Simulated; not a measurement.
Records of electronic-structure calculations.

**1T-SrCl2 bilayer (AB) in a perpendicular field**

The cell holds 6 atoms: 4 Cl and 2 Sr. Its edges and angles: a = 4.600 Å, b = 4.600 Å, c = 25.088 Å, α = 90.0°, β = 90.0°, γ = 120.0°. Regions: layer 1: 1T-SrCl2, 3 atoms (2 Cl and 1 Sr); layer 2: 1T-SrCl2, 3 atoms (2 Cl and 1 Sr). Vacuum lies along c.

```xyz
6
Lattice="4.6004 0.0000 0.0000 -2.3002 3.9840 0.0000 0.0000 0.0000 25.0877" Properties=species:S:1:pos:R:3
Cl    2.3002    1.3280    9.0000
Sr    0.0000    0.0000   10.3020
Cl    0.0000    2.6560   11.5012
Cl    0.0000    0.0000   13.5866
Sr    0.0000    2.6560   14.7857
Cl    2.3002    1.3280   16.0877
```

- method: plane-wave DFT, PBE-D3(BJ), built-in PAW (and 2 further levels or steps)
- program: unnamed code
- settings of one run: cutoff 420 eV, 12×12×1 k-mesh, smearing width 0.02585 eV, 2 layers, stack 1T-SrCl2 bilayer (AB), PAW set soft 2
- cost: 11 runs, 7.3 min in all on 4 threads of Intel Xeon Platinum 8488C (Sapphire Rapids), shared host (the runs of this entry)
- notes: The program’s warnings: xc potential rough in thin density. Semilocal functionals give gaps that are too small, and excitons are not included. The field series itself is without spin-orbit coupling.
- gap without field: 5.58 eV
- ionisation energy, upper face: 7.70 eV
- electron affinity, upper face: 2.12 eV
- equivalent conductor thickness, atoms held: 6.22 Å

The induced dipole equals that of a perfect conductor 6.22 Å thick, while the outer atoms lie 7.09 Å apart; an out-of-plane ε follows only once a thickness t is chosen, by 1 − 1/ε = 6.22 Å / t. The gap goes from 5.58 eV to 5.05 eV at 0.35 V/Å. In a field the lowest empty level of a wide-gap layer can be a state in the vacuum, whose place depends on the cell.

[Logs are printed without paths, hosts, clocks, repeated set-up lines and the standing remarks that a program may print on its own settings, such as how far it seeks lower states.]

[Hosts, paths, dates, database ids (printed as entryN), source tags and the programs' standing remarks are cut or masked in the printed files.]

[Maps of the electrostatic potential energy from the program leave out the sawtooth potential of an applied field or a dipole correction, so their vacuum need not be flat; planar profiles and work functions include it.]
